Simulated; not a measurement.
## Simulated STM of butadiene on Mg(0001), bridge site

Aim: Tersoff-Hamann images and vacuum spectra of butadiene on Mg(0001), bridge site.

Method: plane-wave DFT, r2SCAN-D4, built-in PAW, in the first sound run; inputs show where later runs differ.

Most raw output is cut from this account.

**1. The structure**

The cell holds 37 atoms: 27 Mg, 4 C and 6 H. Cell: a = 9.630 Å, b = 9.630 Å, c = 25.113 Å, α = 90.0°, β = 90.0°, γ = 60.0°. Vacuum lies along c.

**2. Relaxation**

The structure is relaxed first, because levels and dipoles at a surface follow the positions of the outer atoms.

input.yaml

```yaml
crystal:
  lattice:
    - [9.63, 0.0, 0.0]
    - [4.815, 8.3398246384, 0.0]
    - [0.0, 0.0, 25.11304]
  atoms:
    - { symbol: Mg, position: [0.0, 0.0, 0.338469576] }
    - { symbol: Mg, position: [0.0, 0.33333333, 0.338469576] }
    - { symbol: Mg, position: [0.0, 0.66666667, 0.338469576] }
    - { symbol: Mg, position: [0.33333333, 0.0, 0.338469576] }
    - { symbol: Mg, position: [0.33333333, 0.33333333, 0.338469576] }
    - { symbol: Mg, position: [0.33333333, 0.66666667, 0.338469576] }
    - { symbol: Mg, position: [0.66666667, 0.0, 0.338469576] }
    - { symbol: Mg, position: [0.66666667, 0.33333333, 0.338469576] }
[... 25 atom lines left out ...]
    - { symbol: H, position: [0.3485006576, 0.8714168639, 0.661530424] }
    - { symbol: H, position: [0.9848326757, 0.1285831361, 0.661530424] }
    - { symbol: H, position: [0.1635816609, 0.7590545067, 0.661530424] }
    - { symbol: H, position: [0.9442825316, 0.8967523794, 0.661530424] }
kpoints:
  mp_grid: { grid: [4, 4, 1] }
hamiltonian:
  xc: r2scan
  dispersion: d4
scf:
  occupations: { method: fermi_dirac, width: 0.1 }
  convergence: { dr2_threshold: 1.0e-08 }
efield:
  axis: 3
  dipole_correction: true
  ramp_position: 0.97
  ramp_width: 0.06
relax:
  f_tol: 0.015
  max_steps: 90
  constraints: [{ sites: [0, 1, 2, 3, 4, 5, 6, 7, 8] }]
output:
  write_potential: true
  write_density: true
  volumetric_format: npy
```

Started as:

```console
> dft run input.yaml --threads 4 --pin off --max-ram 12288MiB --backend cpu --events-out ev --progress --plain --runs-dir out
```

The job ended after 70 min (4 threads of Arm Neoverse V2, shared host; peak memory 11 GiB; 4.6 h of CPU time).

Step by step (22 of 23):

```tsv
step	energy less that of the first step (eV)	largest force component (eV/Å)
1	0.0000	0.6065
2	0.0967	1.7286
3	0.0363	1.7304
4	-0.0173	0.4627
5	-0.0395	1.0596
6	-0.0472	0.9174
7	-0.0607	0.1694
8	-0.0715	0.2578
9	-0.0873	0.1633
10	-0.0914	0.1284
11	-0.0960	0.0975
13	-0.0391	1.9353
14	-0.1050	0.0869
15	-0.1073	0.3211
16	-0.1104	0.1343
17	-0.1120	0.0657
18	-0.1128	0.0432
19	-0.1135	0.0328
20	-0.1142	0.0269
21	-0.1145	0.0207
22	-0.1117	0.5620
23	-0.1151	0.0141
```

Relaxation steps 2, 3, 13, 22 were tried and not accepted.

The atoms that moved most (Å):

```tsv
atom	dx	dy	dz	length
H32	0.098	-1.217	0.258	1.248
H37	-0.121	1.191	0.244	1.222
H33	0.729	-0.708	0.254	1.048
H36	-0.753	0.683	0.246	1.046
C28	0.261	-0.767	0.226	0.841
C31	-0.284	0.741	0.217	0.823
H34	-0.578	-0.384	0.213	0.726
H35	0.555	0.358	0.209	0.692
```

Final coordinates:

```cif
data_structure
_symmetry_space_group_name_H-M 'P 1'
_symmetry_Int_Tables_number 1
_cell_length_a 9.6300
_cell_length_b 9.6300
_cell_length_c 25.1130
_cell_angle_alpha 90.000
_cell_angle_beta 90.000
_cell_angle_gamma 60.000
_cell_volume 2016.89
loop_
_atom_site_label
_atom_site_type_symbol
_atom_site_fract_x
_atom_site_fract_y
_atom_site_fract_z
_atom_site_occupancy
Mg1 Mg 0.00000 0.00000 0.33847 1
Mg2 Mg 0.00000 0.33333 0.33847 1
Mg3 Mg 0.00000 0.66667 0.33847 1
Mg4 Mg 0.33333 0.00000 0.33847 1
Mg5 Mg 0.33333 0.33333 0.33847 1
Mg6 Mg 0.33333 0.66667 0.33847 1
Mg7 Mg 0.66667 0.00000 0.33847 1
Mg8 Mg 0.66667 0.33333 0.33847 1
Mg9 Mg 0.66667 0.66667 0.33847 1
Mg10 Mg 0.22340 0.22065 0.44240 1
Mg11 Mg 0.22169 0.55551 0.44186 1
Mg12 Mg 0.22122 0.89093 0.44350 1
Mg13 Mg 0.55544 0.22232 0.44208 1
Mg14 Mg 0.55640 0.55533 0.44190 1
Mg15 Mg 0.55415 0.88935 0.44259 1
Mg16 Mg 0.88924 0.22055 0.44239 1
Mg17 Mg 0.88847 0.55641 0.44204 1
Mg18 Mg 0.88967 0.88938 0.44251 1
Mg19 Mg 0.99856 0.99966 0.54924 1
Mg20 Mg 0.99893 0.33498 0.54422 1
Mg21 Mg 0.00005 0.66615 0.54604 1
Mg22 Mg 0.33457 0.00035 0.54923 1
Mg23 Mg 0.33292 0.33393 0.54601 1
Mg24 Mg 0.33474 0.66435 0.54439 1
Mg25 Mg 0.66682 0.99956 0.54524 1
Mg26 Mg 0.66625 0.33403 0.54609 1
Mg27 Mg 0.66718 0.66612 0.54617 1
C28 C 0.34264 0.02663 0.67052 1
C29 C 0.25259 0.95553 0.67041 1
C30 C 0.07992 0.04131 0.67028 1
C31 C 0.98981 0.97026 0.67016 1
H32 H 0.47214 0.95733 0.67179 1
H33 H 0.28793 0.15600 0.67163 1
H34 H 0.31152 0.82538 0.67003 1
H35 H 0.02100 0.17146 0.66987 1
H36 H 0.04445 0.84089 0.67133 1
H37 H 0.86029 0.03962 0.67124 1
```

Numbers from this step:

| Item | Value |
| --- | --- |
| energy at zero smearing | -53109.7226 eV |
| work function, upper face | 3.406 eV |
| work function, lower face | 3.859 eV |
| dipole along the normal | 0.2010 e·Å |
| step between the vacuum levels | -0.4528 eV |

The relaxation took 23 steps and lowered the energy by 0.12 eV; the largest force on the free atoms ends at 0.014 eV/Å.

The work function of the upper face is 3.41 eV.

**3. Images and spectra**

This step: plane-wave DFT, r2SCAN-D4, built-in PAW; Tersoff-Hamann images.

In the Tersoff-Hamann model the current follows the density of the states between the Fermi level and the bias, at the tip's place. That density is a faint tail, so the mesh is dense, empty bands are added and converged tightly, and narrow windows give the spectrum.

input.yaml

```yaml
crystal:
  lattice:
    - [9.63, 0.0, 0.0]
    - [4.815, 8.3398246384, 0.0]
    - [0.0, 0.0, 25.11304]
  atoms:
    - { symbol: Mg, position: [0.0, 0.0, 0.338469576] }
    - { symbol: Mg, position: [0.0, 0.33333333, 0.338469576] }
    - { symbol: Mg, position: [0.0, 0.66666667, 0.338469576] }
    - { symbol: Mg, position: [0.33333333, 0.0, 0.338469576] }
    - { symbol: Mg, position: [0.33333333, 0.33333333, 0.338469576] }
    - { symbol: Mg, position: [0.33333333, 0.66666667, 0.338469576] }
    - { symbol: Mg, position: [0.66666667, 0.0, 0.338469576] }
    - { symbol: Mg, position: [0.66666667, 0.33333333, 0.338469576] }
[... 25 atom lines left out ...]
    - { symbol: H, position: [0.311523017, 0.8253790136, 0.6700300156] }
    - { symbol: H, position: [1.0209972794, 0.1714623961, 0.6698672342] }
    - { symbol: H, position: [0.0444493703, 0.8408935385, 0.6713325897] }
    - { symbol: H, position: [0.8602924596, 1.039620735, 0.6712377574] }
kpoints:
  mp_grid: { grid: [6, 6, 1] }
hamiltonian:
  xc: r2scan
  dispersion: d4
scf:
  occupations: { method: fermi_dirac, width: 0.05 }
  convergence: { dr2_threshold: 1.0e-09 }
  n_extra_bands: 65
efield:
  axis: 3
  dipole_correction: true
  ramp_position: 0.97
  ramp_width: 0.06
output:
  band_densities:
    - { e_range: [-0.2, 0] }
    - { e_range: [-0.7, 0] }
    - { e_range: [-1.5, 0] }
    - { e_range: [0, 0.2] }
    - { e_range: [0, 0.7] }
    - { e_range: [0, 1.5] }
    - { e_range: [-2.0, -1.8] }
    - { e_range: [-1.8, -1.6] }
    - { e_range: [-1.6, -1.4] }
    - { e_range: [-1.4, -1.2] }
    - { e_range: [-1.2, -1.0] }
    - { e_range: [-1.0, -0.8] }
    - { e_range: [-0.8, -0.6] }
    - { e_range: [-0.6, -0.4] }
    - { e_range: [-0.4, -0.2] }
    - { e_range: [0.2, 0.4] }
    - { e_range: [0.4, 0.6] }
    - { e_range: [0.6, 0.8] }
    - { e_range: [0.8, 1.0] }
    - { e_range: [1.0, 1.2] }
    - { e_range: [1.2, 1.4] }
    - { e_range: [1.4, 1.6] }
    - { e_range: [1.6, 1.8] }
    - { e_range: [1.8, 2.0] }
  band_residual_tolerance: 0.0001
  dos: { projected: true, e_range: [-5, 4] }
  write_potential: true
  write_density: true
  volumetric_format: npy
basis:
  ecutwfc: "600 eV"
```

Elapsed: 18 min, on 4 threads; peak memory 10 GiB; 72 min of CPU time.

Numbers from this step:

```yaml
energy_at_zero_smearing: -53109.8174 eV
work_function_upper_face: 3.427 eV
work_function_lower_face: 3.887 eV
dipole_along_the_normal: 0.2041 e·Å
decay_constant_at_minus_0p2_v: 1.098 Å⁻¹
decay_constant_at_minus_0p7_v: 1.109 Å⁻¹
decay_constant_at_minus_1p5_v: 1.146 Å⁻¹
decay_constant_at_plus_0p2_v: 1.082 Å⁻¹
decay_constant_at_plus_0p7_v: 1.061 Å⁻¹
decay_constant_at_plus_1p5_v: 0.9840 Å⁻¹
step_between_the_vacuum_levels: -0.4598 eV
```

Tip height over the top atom over a1 and a2. Constant current at the density 2.216e-06 e/Å^3, sample bias +0.7 V.

Ten even steps from '0' (2.54 Å) to '9' (4.06 Å):
```
988888888899999876667899999
988888888889998876666789999
988778887778888876556788999
988777777777788776555678899
887766666666667666544556788
777654555555555655443345677
676654334444344444433334566
555543212222223333332223345
444432100011111222222222233
233322100000001112222111122
122221100000000111111111111
111111100000000111111111111
111111100000000111111111111
001111110000001111111100000
000111111111111111111000000
000111111111111111111000000
000122222211111111111100000
000123443322211222222111100
211234555443222222332222222
332245666655432233344333333
554445677776543334455554445
666556788887764444556666556
777766788998876545567777666
778877789999887655667888877
888888889999988765677888888
888888888999998766667899998
888888888999999876667899999
```
Columns: a1 from 0 to 0.975; rows upwards: a2 from 0 to 0.975.

Tip height over the top atom over a1 and a2. Constant current at the density 3.805e-07 e/Å^3, sample bias -0.2 V.

Ten even steps from '_' (2.87 Å) to '@' (4.02 Å):
```
@@@@@@@@@@@@@@@@@@@@@@@@%%####++==------==++**##%%%%@@
%%%%@@@@@@@@@@@@@@@@@@%%%%####**++==------==**####%%%%
%%%%%%%%%%@@@@@@@@@@%%%%%%####**++==------==++**####%%
##########%%%%%%%%%%%%%%####****++==--::::--==++****##
************##############****++====--::::::--====++**
++++++++++++++++**********++++++==----::::::::::--==++
========------====++++++++++====------::::::::::::----
::----::::::..::::------==----------::::::........::::
....::......______..::::::::::::::::::::::............
..........____________......::::::::::::..............
......____________________............................
__________________________..........................__
____________________________....................______
____________________________..................________
________________________......................________
______________..................................______
__________..........................::::::::......____
..______........................::::::::::::::::::....
::::....::::::::::::::..........::::::::------------::
====--------====------::::....::::::------============
**++++++==++++++++++==--::::::::::::----====++++++****
######**************++++==--::::::::--==++++******####
%%%%%%################**++==--::::----==++****######%%
%%@@@@%%%%%%%%%%%%%%####**++==--------==++**####%%%%%%
@@@@@@@@@@@@@@@@%%%%%%%%##**++==------==++**##%%%%%%@@
@@@@@@@@@@@@@@@@@@@@@@%%%%##**++==----==++**##%%%%%%@@
@@@@@@@@@@@@@@@@@@@@@@%%%%##**++==------==**####%%%%@@
```
Columns: a1 from 0 to 0.975; rows upwards: a2 from 0 to 0.975.

Tip height over the top atom over a1 and a2. Constant current at the density 1.173e-06 e/Å^3, sample bias -0.7 V.

Values in Å, 12 rows by 16 columns, each cell a mean:
```
3.91 3.95 3.99 4.02 4.00 3.96 3.90 3.79 3.64 3.41 3.20 3.16 3.32 3.56 3.74 3.85
3.73 3.77 3.80 3.85 3.88 3.87 3.82 3.73 3.61 3.44 3.24 3.13 3.14 3.32 3.51 3.66
3.44 3.48 3.49 3.52 3.58 3.63 3.61 3.56 3.47 3.36 3.23 3.13 3.08 3.11 3.21 3.35
3.13 3.16 3.16 3.15 3.18 3.25 3.30 3.30 3.27 3.23 3.17 3.13 3.09 3.06 3.06 3.09
3.03 3.02 3.01 3.00 3.00 3.02 3.06 3.09 3.12 3.13 3.12 3.11 3.10 3.08 3.06 3.04
3.03 3.02 3.01 3.01 3.01 3.02 3.03 3.05 3.08 3.10 3.10 3.10 3.09 3.07 3.06 3.04
3.01 3.01 3.01 3.01 3.02 3.03 3.05 3.06 3.08 3.10 3.11 3.11 3.10 3.07 3.05 3.03
3.04 3.02 3.02 3.03 3.04 3.04 3.04 3.06 3.08 3.10 3.12 3.14 3.15 3.15 3.12 3.09
3.35 3.29 3.25 3.25 3.24 3.19 3.12 3.07 3.07 3.10 3.15 3.21 3.28 3.35 3.39 3.39
3.72 3.68 3.63 3.60 3.58 3.53 3.40 3.24 3.12 3.09 3.16 3.28 3.43 3.55 3.64 3.70
3.92 3.93 3.92 3.87 3.84 3.80 3.70 3.53 3.32 3.15 3.15 3.30 3.50 3.68 3.79 3.87
3.97 4.01 4.03 4.02 3.98 3.94 3.86 3.73 3.54 3.30 3.16 3.24 3.46 3.68 3.82 3.91
```
Columns: a1 from 0 to 0.975; rows upwards: a2 from 0 to 0.975.

Tip height over the top atom over a1 and a2. Constant current at the density 1.652e-06 e/Å^3, sample bias -1.5 V.

Ten even steps from '_' (2.92 Å) to '@' (4.03 Å):
```
@@@@@@@@@@@@@@@@@@@@@@@@%%##**==--..__..::==**##%%%%@@
@@@@@@@@@@@@@@@@@@@@@@@@%%##**++--::..__..--++**##%%%%
%%%%%%%%%%@@@@@@@@@@@@%%%%##**++--::..__..::--++**##%%
##########%%%%%%%%%%%%%%####**++--::..____..::--++**##
************##############**++==--::..______..::--++++
==++++++++++++++**********++++==--::..________..::--==
----====------======++++++====--::::....__________..::
..::::::::::::::::------------::::......____________..
______....______......::::::::::........______________
______________________..................______________
____________________________............______________
________________________________........______________
__________________________________......______________
__________________________________......______________
__________________________________......______________
________________________________............__________
________________________________................______
..______________________________............::::......
::::..............________________......::::::------::
==----------------::..____________....::::----========
++++++++==++++++====--::..________....::--====++++****
####**************++==--::..______....--==++++****####
%%%%%%##############**++==::..____....--==++**####%%%%
@@@@@@%%%%%%%%%%%%%%##**++==::..____..--==++**##%%%%%%
@@@@@@@@@@@@@@@@@@%%%%##**++--::..__..::==++####%%@@@@
@@@@@@@@@@@@@@@@@@@@@@%%##**++--..__..::==++**##%%@@@@
@@@@@@@@@@@@@@@@@@@@@@%%%%##++==::..__..--++**##%%@@@@
```
Columns: a1 from 0 to 0.975; rows upwards: a2 from 0 to 0.975.

Density over a1 and a2. Constant height 3.5 Å over the top atom, sample bias +0.7 V.

Ten even steps from '0' (0.37 × 1e-6 e/Å³) to '9' (8.74 × 1e-6 e/Å³):
```
755566655678876432223468998
764456654456776432222357898
764334554344555432112245788
764323343333344332111224567
554322222222222222111112345
443211111111111111110111233
222210000110011111100001122
111110000000000000000000011
111100000000000000000000000
000000000000000000000000000
000000000000000000000000000
000000000000000000000000000
000000000000000000000000000
000000000000000000000000000
000000000000000000000000000
000000000000000000000000000
000000000000000000000000000
000000010000000000000000000
000001111110000000000000000
000011222211100000001000000
111111233332110001111111111
222112345543221111112222112
333322356765432111122333222
344433357887643211223444433
445554456899754221223566654
545665556899975322223567765
655666555689976432223468987
```
Columns: a1 from 0 to 0.975; rows upwards: a2 from 0 to 0.975.

The local density of states 4 A over the top atom by energy, zero at the Fermi level; values in e/(Å³ eV):

```tsv
energy (eV)	mean over the cell	over C (atom 28)	over H (atom 32)
-1.90	1.6e-7	5.3e-7	3.6e-7
-1.70	1.3e-7	4.5e-7	3.4e-7
-1.50	1.3e-7	4.4e-7	3.2e-7
-1.30	1.6e-7	5.5e-7	4.1e-7
-1.10	4.0e-8	1.5e-7	1.4e-7
-0.90	2.5e-7	6.2e-7	4.8e-7
-0.70	5.2e-7	1.1e-6	7.8e-7
-0.50	4.2e-7	7.9e-7	5.4e-7
-0.30	4.8e-7	1.1e-6	1.1e-6
-0.10	6.3e-7	1.3e-6	1.2e-6
0.10	5.6e-7	1.3e-6	1.2e-6
0.30	7.0e-7	1.4e-6	1.6e-6
0.50	7.8e-7	1.6e-6	1.5e-6
0.70	3.8e-6	7.8e-6	1.5e-5
0.90	7.7e-6	1.9e-5	3.4e-5
1.10	8.8e-6	1.9e-5	3.5e-5
1.30	3.3e-6	7.8e-6	1.3e-5
1.50	5.8e-6	1.0e-5	2.0e-5
1.70	3.2e-6	3.9e-6	7.9e-6
1.90	6.7e-6	6.6e-6	8.5e-6
```

States from 0 to 0.2 eV. Planar mean of the window's density against height over the top atom:

```tsv
height over the top atom (Å)	planar mean of the window's density (e/Å³)
1.50	3.2e-5
1.75	1.8e-5
2.00	9.8e-6
2.25	5.5e-6
2.50	3.1e-6
2.75	1.8e-6
3.00	1.0e-6
3.25	5.8e-7
3.50	3.3e-7
3.75	1.9e-7
4.00	1.1e-7
4.25	6.5e-8
4.50	3.8e-8
4.75	2.2e-8
5.00	1.3e-8
5.25	7.7e-9
5.50	4.5e-9
5.75	2.6e-9
6.00	1.5e-9
6.25	8.4e-10
6.50	4.5e-10
6.75	2.3e-10
```

Projected DOS per atom over height of the atomic layer and energy from the Fermi level. Layers: Mg9 Mg9 Mg9 H6C4 from below.

Ten even steps from '0' (0.010 states/eV) to '9' (0.357 states/eV), each cell a mean:
```
1114
0003
2021
2321
1111
3231
3332
5455
3031
2220
2320
5550
6860
7470
7870
9690
9980
7565
6664
7370
6650
7670
```
Columns: height of the atomic layer (Å) from 8.5 to 16.8 (not evenly spaced); rows upwards: energy from the Fermi level (eV) from -4.97 to 3.92.

Band density in the cb plane at fractional x = 0.000, with atoms of Mg and C and H within 0.2 Å of it.

Ten steps, logarithmic in the rise over the least value, from '0' (0.00 × 1e-3 Å⁻³) to '9' (8.43 × 1e-3 Å⁻³), each cell a mean:
```
67899999998767766656798975310000000000000000
67889999998876777766787875310000000000000000
78888888888877888765555554210000000000000000
88888888888778888765422332100000000000000000
88888888888878888765420111000000000000000000
78888999988877788765431000000000000000000000
67899999998866678765432100000000000000000000
67899999999868867765432100000000000000000000
67899999999867767765432100000000000000000000
67889999998876778765432100000000000000000000
78888888888888888765432100000000000000000000
88888888888888888765432100000000000000000000
78888888888888888765432100000000000000000000
77889999998877787765432100000000000000000000
67899999998866677765432100000000000000000000
67899999999768867765432100000000000000000000
67899999998767767765421000000000000000000000
67889999998776778765321000000000000000000000
78888888888778888765321110000000000000000000
88888888888778888764333322100000000000000000
88888888888778888754344443210000000000000000
77888999988777887653454443210000000000000000
67889999998766667642453454210000000000000000
67899999998767876644674664310000000000000000
```
Columns run along c (16.0 Å, from fractional 0.35 to 0.99 of the cell), rows up along b (9.6 Å). Atoms in or near the plane, at fractional coordinates: Mg at (0.55, 0.00), Mg at (0.54, 0.33), Mg at (0.55, 0.67), C at (0.67, 0.97), H at (0.67, 0.17).

(Part 1 of 2 ends here.)

[Logs are printed without paths, hosts, clocks, repeated set-up lines and the standing remarks that a program may print on its own settings, such as how far it seeks lower states.]

[Hosts, paths, dates, database ids (printed as entryN), source tags and the programs' standing remarks are cut or masked in the printed files.]
